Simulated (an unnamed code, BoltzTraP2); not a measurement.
## ZnPbO2 (invented, CuAu-ordered zincblende type): band edges, effective masses and transport

How do electrons and holes move in ZnPbO2 (invented, CuAu-ordered zincblende type)? Find the band edges, their curvature and the transport coefficients against doping.

Program: the unnamed code. Level of theory: DFT PBE, scalar-relativistic, plane waves, PAW. Results are calculated unless marked as measured.

## Step 1: Starting point

Symmetry: P-4m2, No. 115, tetragonal system. The conventional cell has a = 3.398 Å, b = 3.398 Å, c = 4.805 Å, α = 90.00°, β = 90.00°, γ = 90.00°. Nearest to Zn lie 4 O at 2.08 Å. Pb has 4 O at 2.08 Å nearest. O has 2 Zn at 2.08 Å and 2 Pb at 2.08 Å nearest. Farther neighbours and most contacts between anions are not listed.

## Step 2: A first look on a coarse mesh

A coarse mesh with broad smearing shows cheaply whether there is a gap and how far the cell is from rest. The later settings follow from it.

The input, input.yaml:

```yaml
crystal:
  lattice:
    - [3.39793, 0.0, 0.0]
    - [0.0, 3.39793, 0.0]
    - [0.0, 0.0, 4.8054]
  atoms:
    - { symbol: Zn, position: [0.0, 0.0, 0.0] }
    - { symbol: Pb, position: [0.5, 0.5, 0.5] }
    - { symbol: O, position: [0.0, 0.5, 0.25] }
    - { symbol: O, position: [0.5, 0.0, 0.75] }
kpoints:
  mp_grid: { grid: [6, 6, 4] }
hamiltonian:
  xc: pbe
scf:
  occupations: { method: gaussian, width: 0.1 }
output:
  forces: true
  stress: true
  eigenvalues: true
```

Launch:

```
> dft run input.yaml --threads 2 --pin off --max-ram 5120MiB --backend cpu --events-out ev --progress --plain --runs-dir out
```

Numbers of over 12 decimals in the logs are rounded to 6 here.

Output:

```text
Engine: dft, x86_64-unknown-linux-gnu
Pseudopotentials: kind: paw
Pseudopotential: Zn, paw, valence charge 12, recommended cutoff 420 eV (normal), Zn.paw
Pseudopotential: Pb, paw, valence charge 14, recommended cutoff 420 eV (normal), Pb.paw
Pseudopotential: O, paw, valence charge 6, recommended cutoff 420 eV (normal), O.paw
Functional definition: PBE
  parameter kappa = 0.804
  parameter beta = 0.066725
  exchange = pbe_x(kappa = kappa, mu = beta*pi^2/3)
  correlation = pbe_c(beta = beta)
Crystal: 4 atoms, lattice volume = 55.483 Å³
Basis set: ecut = 420 eV, 1061 PW (Γ), exchange–correlation on 48×48×72 points (8 copies of the dense FFT grid, shifted against one another)
Bands: 23, of which v1, the nominal top of the filled ones, is band 19 counted from 1 (18 counted from 0)
Symmetry: 8 space group operations
Space group: P-4m2 (ITA 115), of the structure as read, at distance tolerance 3.8e-5 Å
k-points: 30 of 144 (time reversal used)
Non-local potential: Zn, projectors of the file, l = 0: 2, l = 1: 2, l = 2: 3, l = 3: 1
Non-local potential: Pb, projectors of the file, l = 0: 2, l = 1: 2, l = 2: 2, l = 3: 2
Non-local potential: O, projectors of the file, l = 0: 2, l = 1: 2, l = 2: 1
PAW form: soft (Blöchl's): semilocal exchange-correlation on the pseudo side does not see the compensation charge
PAW one-centre angular grid: Zn, 590 points (default); XC on 64 Gauss nodes
PAW one-centre angular grid: Pb, 590 points (default); XC on 64 Gauss nodes
PAW one-centre angular grid: O, 110 points (default); XC on 64 Gauss nodes
Initial density: superposition of atomic densities (neutral atoms: chi_scale 0, normalization atom), corrected by the library's trained network
Initial wavefunctions: pseudopotential atomic-orbital guess
Functional: x = pbe(κ = 0.804, μ = 0.219515), c = pbe(β = 0.066725)
SCF iter   1: F=—  HF=-16357.385616 eV  |F-HF|=—  |Δ(HF+E_count)|=         —  Δρ=6.58e-3  dr2=7.91e-3  ethr=1.77e-3  ⟨swp⟩=6.0  Hψ=3128  notcnv=0
preconditioner: auto → LDOS  [metal: Δε(μ)=0.061 eV  Ē_g=14.525 eV  σ=0.100 eV  W_gap=0.33  n_scr=14 (ndim 8)  ℏωp=30.7 eV  f_vac=0.011  D(μ)=1.19/eV (n_scr^D=6)  β→1.0]
SCF iter   2: F=—  HF=-16357.387040 eV  |F-HF|=—  |Δ(HF+E_count)|=   1.42e-3  Δρ=3.12e-3  dr2=2.78e-3  ethr=2.08e-5  ⟨swp⟩=2.4  Hψ=1532  notcnv=0
preconditioner: auto → Kerker (q_TF=auto, 2.562 Å⁻¹)  [metal: Δε(μ)=0.053 eV  Ē_g=14.558 eV  σ=0.100 eV  W_gap=0.28  n_scr=14 (ndim 8)  ℏωp=30.7 eV  f_vac=0.008  D(μ)=1.16/eV (n_scr^D=6)  β→0.5]
SCF iter   3: F=—  HF=-16357.385722 eV  |F-HF|=—  |Δ(HF+E_count)|=   1.32e-3  Δρ=9.19e-4  dr2=2.15e-4  ethr=7.33e-6  ⟨swp⟩=2.0  Hψ=1071  notcnv=0
SCF iter   4: F=—  HF=-16357.385725 eV  |F-HF|=—  |Δ(HF+E_count)|=   2.24e-6  Δρ=3.87e-4  dr2=6.03e-5  ethr=5.67e-7  ⟨swp⟩=2.0  Hψ=1026  notcnv=0
SCF iter   5: F=—  HF=-16357.385667 eV  |F-HF|=—  |Δ(HF+E_count)|=   5.73e-5  Δρ=9.91e-5  dr2=7.56e-6  ethr=1.59e-7  ⟨swp⟩=2.1  Hψ=1038  notcnv=0
SCF iter   6: F=—  HF=-16357.385672 eV  |F-HF|=—  |Δ(HF+E_count)|=   4.70e-6  Δρ=3.07e-5  dr2=1.31e-6  ethr=1.99e-8  ⟨swp⟩=2.1  Hψ=1059  notcnv=0
SCF iter   7: F=—  HF=-16357.385672 eV  |F-HF|=—  |Δ(HF+E_count)|=   1.70e-7  Δρ=7.68e-6  dr2=1.06e-7  ethr=3.43e-9  ⟨swp⟩=2.0  Hψ=1047  notcnv=0
SCF iter   8: F=-16357.385672 eV  HF=-16357.385672 eV  |F-HF|=2.58e-9  |Δ(HF+E_count)|=   1.84e-8  Δρ=2.77e-6  dr2=8.41e-9  ethr=2.63e-10  ⟨swp⟩=6.7  Hψ=3208  notcnv=0
SCF 1 converged in 8 iterations: F = -16357.385672 eV  dr2 = 8.41e-9
  greatest PAW one-centre occupation: 0.986 electrons in one spin orbital (limit 2), on the Zn atom at site 0 (counted from 0), in its partial waves of l = 2
SCF converged after 8 iterations
Free energy (F): -16357.385672 eV
Harris-Foulkes:  -16357.385672 eV  (|F-HF|=2.58e-9)
Internal energy: -16357.379819 eV  (E = F + TS)
E sigma→0 (E₀):  -16357.382745 eV
Entropy (-TS):   -0.005853 eV (-1.463 meV/atom)
Fermi energy:    12.462488 eV
--- Per-component energies (eV) ---
  E_band       = 46.164691
  E_kinetic    = 783.293362
  E_local      = -3276.863824  (includes V_loc(G=0)·N_el)
  E_nonlocal   = 1067.138620
  E_hartree    = 1331.051227
  E_xc         = -507.570008
  E_vxc        = -375.741368  (∫ρ·V_xc dr)
  E_paw        = -12556.349238  (= ΣΔE_a)
  E_vpaw       = -813.766686  (= ΣTr[D̂ρ^β])
  E_aug_tail   = 0.004490  (compensation charges beyond the density's cutoff)
  E_ewald      = -3198.084447
  E_smearing   = -0.005853  (= −TS)
  E_closure    = -0.000000  (closes the sum)
  Σ components = -16357.385672   (vs F -16357.385672, Δ=0.00e0)
--- Forces (eV/Å), atoms counted from 1 ---
  atom   1  Zn    -0.00000000     0.00000000     0.00000000
  atom   2  Pb    -0.00000000     0.00000000     0.00000000
  atom   3  O      0.00000000     0.00000000    -4.37753635
  atom   4  O      0.00000000     0.00000000     4.37753635
  max |Σ_I F_I| component: 6.94e-18 eV/Å
--- Stress (GPa, compression-positive) ---
       33.549311       0.000000      -0.000000
        0.000000      33.549311       0.000000
       -0.000000       0.000000      31.196311
  P = ⅓ Tr σ = 32.7650 GPa (327.650 kbar)
--- Band table (eV; the first three rows and the last of 30) ---
  k-point 0: bands = [... 15 lower, 7.2090, 8.3561, 8.3635, 8.3635, 12.6181, 14.8072, 18.8445, 19.5787]
  k-point 1: bands = [... 15 lower, 6.6171, 8.0843, 8.0843, 9.2537, 12.1975, 15.2840, 18.7448, 19.2864]
  k-point 2: bands = [... 15 lower, 7.0182, 7.5946, 7.5946, 10.2774, 11.4204, 16.4268, 17.0787, 19.5107]
  k-point 29: bands = [... 15 lower, 5.6191, 6.0624, 6.3755, 13.2022, 14.6813, 14.6813, 16.3032, 17.9061]
```

The job ended after 1.1 s (2 threads of Intel Xeon 6975P-C (Granite Rapids), shared host; peak memory 0.43 GiB).

This step gave:

```
free energy                  : -16357.3857 eV
energy at zero smearing      : -16357.3827 eV
smearing term TS             : 0.005853 eV
pressure                     : 32.76 GPa
energy per atom              : -4089.3457 eV
volume per atom              : 13.87 Å³
gap on the ground-state mesh : 0 eV
```

Force by atom:

```tsv
atom	x (eV/Å)	y (eV/Å)	z (eV/Å)	size
Zn1	0.00	0.00	0.00	0.00
Pb2	0.00	0.00	0.00	0.00
O3	0.00	0.00	-4.38	4.38
O4	0.00	0.00	4.38	4.38
```

The cell starts compressed (32.8 GPa), and the mesh shows no gap.

## Step 3: Rough relaxation

The start is far from rest, so a rough relaxation on the coarse mesh comes first.

Changes to input.yaml since step 2:

```diff
@@ -20 +20,6 @@
   eigenvalues: true
+relax:
+  adjacent_minimum: "off"
+  f_tol: 0.05
+  max_steps: 80
+  cell: { stress_tol: 0.5 }
```

Output:

```text
[...]
Crystal: 4 atoms, lattice volume = 55.483 Å³
Basis set: ecut = 420 eV, 1061 PW (Γ), exchange–correlation on 48×48×72 points (8 copies of the dense FFT grid, shifted against one another)
Bands: 23, of which v1, the nominal top of the filled ones, is band 19 counted from 1 (18 counted from 0)
Symmetry: 8 space group operations
[...]
k-points: 30 of 144 (time reversal used)
[...]
SCF iter   1: F=—  HF=-16357.385616 eV  |F-HF|=—  |Δ(HF+E_count)|=         —  Δρ=6.58e-3  dr2=7.91e-3  ethr=1.77e-3  ⟨swp⟩=6.0  Hψ=3128  notcnv=0
[...]
SCF iter   8: F=-16357.385672 eV  HF=-16357.385672 eV  |F-HF|=2.58e-9  |Δ(HF+E_count)|=   1.84e-8  Δρ=2.76e-6  dr2=8.41e-9  ethr=2.63e-10  ⟨swp⟩=6.8  Hψ=3210  notcnv=0
SCF 1 converged in 8 iterations: F = -16357.385672 eV  dr2 = 8.41e-9
[...]
relax step   1: F+E_penalty+E_count = -16357.38567220 eV  Δ(F+E_penalty+E_count) = +0.000e0 eV  max|allowed force component| = 4.378e0 eV/Å  Δτ_max = 0.0000 Å  P = +32.765 GPa  Ω = 55.483 Å³  (8 SCF iters, dr2 threshold 1.00e-7 eV, accepted)
Crystal: 4 atoms, lattice volume = 63.480 Å³
Basis set: ecut = 420 eV, 1245 PW (Γ), exchange–correlation on 48×48×72 points (8 copies of the dense FFT grid, shifted against one another)
[...]
iter 1 solved again at ethr=2.29e-4 eV; its pass at ethr=3.10e-3 eV (dr2=8.72e-2 eV) is discarded
[...]
SCF iter   8: F=-16359.251056 eV  HF=-16359.251056 eV  |F-HF|=8.68e-8  |Δ(HF+E_count)|=   3.44e-6  Δρ=8.05e-6  dr2=5.11e-8  ethr=1.05e-9  ⟨swp⟩=7.3  Hψ=3719  notcnv=0
SCF 2 converged in 8 iterations: F = -16359.251056 eV  dr2 = 5.11e-8
[...]
relax step   2: F+E_penalty+E_count = -16359.25105632 eV  Δ(F+E_penalty+E_count) = -1.865e0 eV  max|allowed force component| = 1.823e0 eV/Å  Δτ_max = 0.1562 Å  P = +6.025 GPa  Ω = 63.480 Å³  energy of the carried Pulay correction = -2.229e-2 eV  (8 SCF iters, dr2 threshold 4.00e-7 eV, accepted)
Crystal: 4 atoms, lattice volume = 66.461 Å³
Basis set: ecut = 420 eV, 1277 PW (Γ), exchange–correlation on 48×48×72 points (8 copies of the dense FFT grid, shifted against one another)
[...]
SCF iter   7: F=-16359.536015 eV  HF=-16359.536015 eV  |F-HF|=2.83e-8  |Δ(HF+E_count)|=   1.09e-6  Δρ=1.27e-5  dr2=5.38e-8  ethr=1.05e-9  ⟨swp⟩=4.6  Hψ=3628  notcnv=0
SCF 3 converged in 7 iterations: F = -16359.536015 eV  dr2 = 5.38e-8
[...]
relax step   3: F+E_penalty+E_count = -16359.53601476 eV  Δ(F+E_penalty+E_count) = -2.850e-1 eV  max|allowed force component| = 3.927e-1 eV/Å  Δτ_max = 0.1024 Å  P = -1.328 GPa  Ω = 66.461 Å³  energy of the carried Pulay correction = -2.986e-2 eV  (7 SCF iters, dr2 threshold 4.00e-7 eV, accepted)
[...]
relax step   4: F+E_penalty+E_count = -16359.56018487 eV  Δ(F+E_penalty+E_count) = -2.417e-2 eV  max|allowed force component| = 2.676e-3 eV/Å  Δτ_max = 0.0381 Å  P = +0.077 GPa  Ω = 65.323 Å³  energy of the carried Pulay correction = -2.701e-2 eV  (6 SCF iters, dr2 threshold 4.00e-7 eV, accepted)
[...]
relax step   5: F+E_penalty+E_count = -16359.56208778 eV  Δ(F+E_penalty+E_count) = -1.903e-3 eV  max|allowed force component| = 1.956e-2 eV/Å  Δτ_max = 0.0016 Å  P = +0.189 GPa  Ω = 65.277 Å³  energy of the carried Pulay correction = -2.689e-2 eV  (5 SCF iters, dr2 threshold 4.00e-7 eV, accepted)
[...]
relax step   6: F+E_penalty+E_count = -16359.62789445 eV  Δ(F+E_penalty+E_count) = -6.581e-2 eV  max|allowed force component| = 1.581e-2 eV/Å  Δτ_max = 0.0000 Å  P = +1.584 GPa  Ω = 65.277 Å³  stress off target by 1.64e0 GPa  SCF on the basis re-selected at this cell (its energy is not comparable with the rows above)  (7 SCF iters)
[...]
relax step   7: F+E_penalty+E_count = -16359.62989619 eV  Δ(F+E_penalty+E_count) = -2.002e-3 eV  max|allowed force component| = 2.946e-2 eV/Å  Δτ_max = 0.0037 Å  P = -0.090 GPa  Ω = 66.453 Å³  energy of the carried Pulay correction = -3.557e-3 eV  (6 SCF iters, dr2 threshold 4.00e-7 eV, accepted)
Basis set: ecut = 420 eV, 1281 PW (Γ), exchange–correlation on 50×50×72 points (8 copies of the dense FFT grid, shifted against one another)
[...]
SCF iter   6: F=-16359.633541 eV  HF=-16359.633541 eV  |F-HF|=8.30e-9  |Δ(HF+E_count)|=   4.56e-9  Δρ=1.54e-6  dr2=1.68e-9  ethr=1.05e-11  ⟨swp⟩=4.0  Hψ=2299  notcnv=0
SCF 8 converged in 6 iterations: F = -16359.633541 eV  dr2 = 1.68e-9
relax step   8: F+E_penalty+E_count = -16359.63354082 eV  Δ(F+E_penalty+E_count) = -3.645e-3 eV  max|allowed force component| = 2.918e-2 eV/Å  Δτ_max = 0.0000 Å  P = -0.072 GPa  Ω = 66.453 Å³  stress off target by 1.21e-1 GPa  SCF on the basis re-selected at this cell (its energy is not comparable with the rows above)  (6 SCF iters)
[...]
SCF converged after 6 iterations
Free energy (F): -16359.633541 eV
[...]
Internal energy: -16359.633541 eV  (E = F + TS)
E sigma→0 (E₀):  -16359.633541 eV
Entropy (-TS):   -0.000000 eV (-0.000 meV/atom)
Fermi energy:    8.508645 eV
[...]
--- Forces (eV/Å), atoms counted from 1 ---
  atom   1  Zn    -0.00000000    -0.00000000     0.00000000
  atom   2  Pb    -0.00000000    -0.00000000    -0.00000000
  atom   3  O      0.00000000     0.00000000     0.02917535
  atom   4  O     -0.00000000    -0.00000000    -0.02917535
  max |Σ_I F_I| component: 6.38e-16 eV/Å
--- Stress (GPa, compression-positive) ---
       -0.047350       0.000000       0.000000
        0.000000      -0.047350       0.000000
        0.000000       0.000000      -0.120589
  P = ⅓ Tr σ = -0.0718 GPa (-0.718 kbar)
--- Band table (eV; the first three rows and the last of 30) ---
  k-point 0: bands = [... 15 lower, 5.2175, 6.1379, 6.5305, 6.5305, 10.4980, 11.7463, 14.0800, 14.0800]
  k-point 1: bands = [... 15 lower, 4.9654, 6.3429, 6.3429, 6.8360, 9.7992, 12.3279, 14.0367, 14.0367]
  k-point 2: bands = [... 15 lower, 5.2177, 6.0849, 6.0849, 7.8173, 8.7891, 13.2035, 13.9968, 13.9968]
  k-point 29: bands = [... 15 lower, 4.1738, 4.6772, 5.1731, 8.2282, 10.6612, 10.6612, 13.8899, 15.0367]
--- Relaxed structure (6 steps of the walk, 6 accepted, 2 SCFs on fresh bases) ---
  F+E_penalty+E_count = -16359.63354082 eV   max|allowed force component| = 2.918e-2 eV/Å   (the final SCF, on the basis selected at the relaxed cell)
  cell:  # Å, volume = 66.4526 Å³
    - [3.596705, 0, 0]
    - [0, 3.596705, 0.0]
    - [0, 0.0, 5.136914]
  atoms:
    - { symbol: Zn, position: [0, 0, 1.4552595023372674e-18] }
    - { symbol: Pb, position: [0.500000, 0.500000, 0.5] }
    - { symbol: O, position: [0, 0.500000, 0.187135] }
    - { symbol: O, position: [0.500000, 0, 0.812865] }
```

It took 12 s on 2 threads; peak memory 0.46 GiB.

Step by step:

```tsv
step	energy less that of the first step (eV)	largest force component (eV/Å)	pressure (GPa)	volume (Å³)
1	0.0000	4.3775	32.76	55.48
2	-1.8654	1.8229	6.02	63.48
3	-2.1503	0.3927	-1.33	66.46
4	-2.1745	0.0027	0.08	65.32
5	-2.1764	0.0196	0.19	65.28
6*	-2.2422	0.0158	1.58	65.28
7	-2.2442	0.0295	-0.09	66.45
8*	-2.2479	0.0292	-0.07	66.45
```

Relaxation steps marked * repeat the geometry before them on a plane-wave basis chosen anew for their cell, so energy and pressure can jump there.

The run keeps the 8 symmetry operations that it works with, so distortions that break them were not tested.

```tsv
conventional cell, symmetrised	before	after	change
a (Å)	3.398	3.597	+5.8 %
b (Å)	3.398	3.597	+5.8 %
c (Å)	4.805	5.137	+6.9 %
volume (Å³/atom)	13.87	16.61	+19.8 %
```

The atoms that moved most (Å, as changes of fractional coordinates times the final cell):

```tsv
atom	dx	dy	dz	length
O4	0.000	0.000	0.323	0.323
O3	0.000	0.000	-0.323	0.323
```

The relaxed structure:

```xyz
4
Lattice="3.5967 0.0000 0.0000 0.0000 3.5967 0.0000 0.0000 0.0000 5.1369" Properties=species:S:1:pos:R:3 pbc="T T T"
Zn    0.0000    0.0000    0.0000
Pb    1.7984    1.7984    2.5685
O     0.0000    1.7984    0.9613
O     1.7984    0.0000    4.1756
```

A gap read on the k-mesh alone can miss the band edges.

Numbers from this step:

```yaml
free_energy: -16359.6335 eV
pressure: -0.07176 GPa
energy_per_atom: -4089.9084 eV
volume_per_atom: 16.61 Å³
vbm_k: -0.5, -0.5, -0.5
cbm_k: 0, 0, -0.5
gap_on_the_ground_state_mesh: 0.5609 eV
direct_gap_on_the_ground_state_mesh: 0.9718 eV
```

The relaxation ends with a largest force component of 0.029 eV/Å and a pressure of -0.07 GPa.

## Step 4: Relaxing the structure

Band edges move by tens of meV for each per cent of volume, so cell and ions are relaxed before anything is read from the bands.

The input, input.yaml:

```yaml
crystal:
  lattice:
    - [3.596705201, 0.0, 0.0]
    - [0.0, 3.596705201, 0.0]
    - [0.0, 0.0, 5.1369141447]
  atoms:
    - { symbol: Zn, position: [0.0, 0.0, 0.0] }
    - { symbol: Pb, position: [0.5, 0.5, 0.5] }
    - { symbol: O, position: [0.0, 0.5, 0.1871346555] }
    - { symbol: O, position: [0.5, 0.0, 0.8128653445] }
kpoints:
  mp_grid: { grid: [10, 10, 8] }
hamiltonian:
  xc: pbe
scf:
  occupations: { method: gaussian, width: 0.02 }
output:
  forces: true
  stress: true
  eigenvalues: true
relax:
  adjacent_minimum: "off"
  f_tol: 0.005
  max_steps: 80
  cell: { stress_tol: 0.05 }
```

Output:

```text
[...]
Crystal: 4 atoms, lattice volume = 66.453 Å³
Basis set: ecut = 420 eV, 1281 PW (Γ), exchange–correlation on 50×50×72 points (8 copies of the dense FFT grid, shifted against one another)
Bands: 23, of which v1, the nominal top of the filled ones, is band 19 counted from 1 (18 counted from 0)
Symmetry: 8 space group operations
[...]
k-points: 105 of 800 (time reversal used)
[...]
k-point 104: bands = [... 15 lower, 4.1767, 4.6786, 5.1720, 8.2470, 10.6829, 10.6829, 13.9118, 15.0323]
--- Relaxed structure (3 steps of the walk, 3 accepted, 1 SCFs on fresh bases) ---
[...]
cell:  # Å, volume = 66.4004 Å³
    - [3.595937, 0, 0]
    - [0, 3.595937, 0]
    - [0, 0, 5.135071]
  atoms:
    - { symbol: Zn, position: [0, 0, 0] }
    - { symbol: Pb, position: [0.5, 0.5, 0.5] }
    - { symbol: O, position: [0, 0.5, 0.187630] }
    - { symbol: O, position: [0.5, 0, 0.812370] }
[key lines of the parts left out:]
SCF converged after 7 iterations
Free energy (F): -16359.635173 eV
Fermi energy:    8.522712 eV
P = ⅓ Tr σ = 0.0103 GPa (0.103 kbar)
```

The job ended after 32 s (2 threads; peak memory 0.55 GiB; 63 s of CPU time).

Little changed from the start: no atom moved by 0.005 Å and no cell edge by 0.1 %.

This step gave:

```yaml
free_energy: -16359.6352 eV
pressure: 0.01033 GPa
energy_per_atom: -4089.9088 eV
volume_per_atom: 16.60 Å³
gap_on_the_ground_state_mesh: 0.5515 eV
direct_gap_on_the_ground_state_mesh: 0.9726 eV
```

## Step 5: Tighter thresholds

The runs that follow take small differences, which need a base closer to rest than an ordinary relaxation gives.

input.yaml, the sections that differ from step 4:

```yaml
crystal:
  lattice:
    - [3.5959369536, 0.0, 0.0]
    - [0.0, 3.5959369536, 0.0]
    - [0.0, 0.0, 5.1350713072]
  atoms:
    - { symbol: Zn, position: [0.0, 0.0, 0.0] }
    - { symbol: Pb, position: [0.5, 0.5, 0.5] }
    - { symbol: O, position: [0.0, 0.5, 0.1876303451] }
    - { symbol: O, position: [0.5, 0.0, 0.8123696549] }
scf:
  occupations: { method: fixed }
relax:
  adjacent_minimum: "off"
  f_tol: 0.001
  max_steps: 60
  cell: { stress_tol: 0.01 }
# kpoints, hamiltonian, output: as in step 4
```

Output:

```text
[...]
Crystal: 4 atoms, lattice volume = 66.400 Å³
Basis set: ecut = 420 eV, 1281 PW (Γ), exchange–correlation on 50×50×72 points (8 copies of the dense FFT grid, shifted against one another)
Bands: 23, of which v1, the nominal top of the filled ones, is band 19 counted from 1 (18 counted from 0)
Symmetry: 8 space group operations
[...]
k-points: 105 of 800 (time reversal used)
[...]
--- Relaxed structure (5 steps of the walk, 5 accepted, 2 SCFs on fresh bases) ---
[...]
cell:  # Å, volume = 66.4109 Å³
    - [3.596050, 0.0, 0]
    - [0.0, 3.596050, 0.0]
    - [0, 0.0, 5.135559]
  atoms:
    - { symbol: Zn, position: [0, 0.0, 0] }
    - { symbol: Pb, position: [0.5, 0.5, 0.500000] }
    - { symbol: O, position: [0, 0.5, 0.187684] }
    - { symbol: O, position: [0.5, 0.0, 0.812316] }
[key lines of the parts left out:]
SCF converged after 7 iterations
Free energy (F): -16359.635182 eV
Fermi energy:    8.245164 eV
P = ⅓ Tr σ = -0.0014 GPa (-0.014 kbar)
```

Wall time 39 s (2 threads); peak memory 0.55 GiB.

Little changed from the start: no atom moved by 0.005 Å and no cell edge by 0.1 %.

This step gave:

```
pressure                            : -0.001399 GPa
gap on the ground-state mesh        : 0.5507 eV
direct gap on the ground-state mesh : 0.9724 eV
```

(Part 1 of 3 ends here.)

[Launcher and loader lines and one remark on files are left out of these logs.]

[Logs are printed without paths, hosts, clocks, repeated set-up lines and the standing remarks that a program may print on its own settings, such as how far it seeks lower states.]

[Hosts, paths, dates, database ids (printed as entryN), source tags and the programs' standing remarks are cut or masked in the printed files.]
